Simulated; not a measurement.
# Calculated records

```cif
data_pts2
_symmetry_space_group_name_H-M 'P 1'
_symmetry_Int_Tables_number 1
_cell_length_a 3.5601
_cell_length_b 3.5601
_cell_length_c 25.2294
_cell_angle_alpha 90.000
_cell_angle_beta 90.000
_cell_angle_gamma 120.000
_cell_volume 276.93
loop_
_atom_site_label
_atom_site_type_symbol
_atom_site_fract_x
_atom_site_fract_y
_atom_site_fract_z
_atom_site_occupancy
S1 S 0.66667 0.33333 0.35673 1
Pt2 Pt 0.00000 0.00000 0.40594 1
S3 S 0.33333 0.66667 0.45389 1
S4 S 0.66667 0.33333 0.54611 1
Pt5 Pt 0.00000 0.00000 0.59406 1
S6 S 0.33333 0.66667 0.64327 1
_calc_subject '1T-PtS2 bilayer (AA) in a perpendicular field'
_calc_method 'plane-wave DFT, PBE-D3(BJ), built-in PAW (and 2 further levels or steps)'
_calc_program 'unnamed code'
_calc_settings_of_one_run 'cutoff 420 eV, 18×18×1 k-mesh, smearing width 0.02585 eV, 2 layers, stack 1T-PtS2 bilayer (AA), PAW set soft 2'
_calc_cost '11 runs, 2.9 min in all on 4 threads of Intel Xeon Platinum 8488C (Sapphire Rapids), shared host (the runs of this entry)'
_calc_notes 'The program’s warnings: xc potential rough in thin density. Semilocal functionals give gaps that are too small, and excitons are not included. Spin-orbit coupling is left out, which matters for the bands of elements this heavy.'
_calc_gap_without_field '0.771 eV'
_calc_ionisation_energy_upper_face '5.51 eV'
_calc_electron_affinity_upper_face '4.73 eV'
_calc_equivalent_conductor_thickness_atoms_held '8.90 Å'
_calc_equivalent_conductor_thickness_atoms_relaxed '8.91 Å'
```

[Logs are printed without paths, hosts, clocks, repeated set-up lines and the standing remarks that a program may print on its own settings, such as how far it seeks lower states.]

[Hosts, paths, dates, database ids (printed as entryN), source tags and the programs' standing remarks are cut or masked in the printed files.]

[Maps of the electrostatic potential energy from the program leave out the sawtooth potential of an applied field or a dipole correction, so their vacuum need not be flat; planar profiles and work functions include it.]
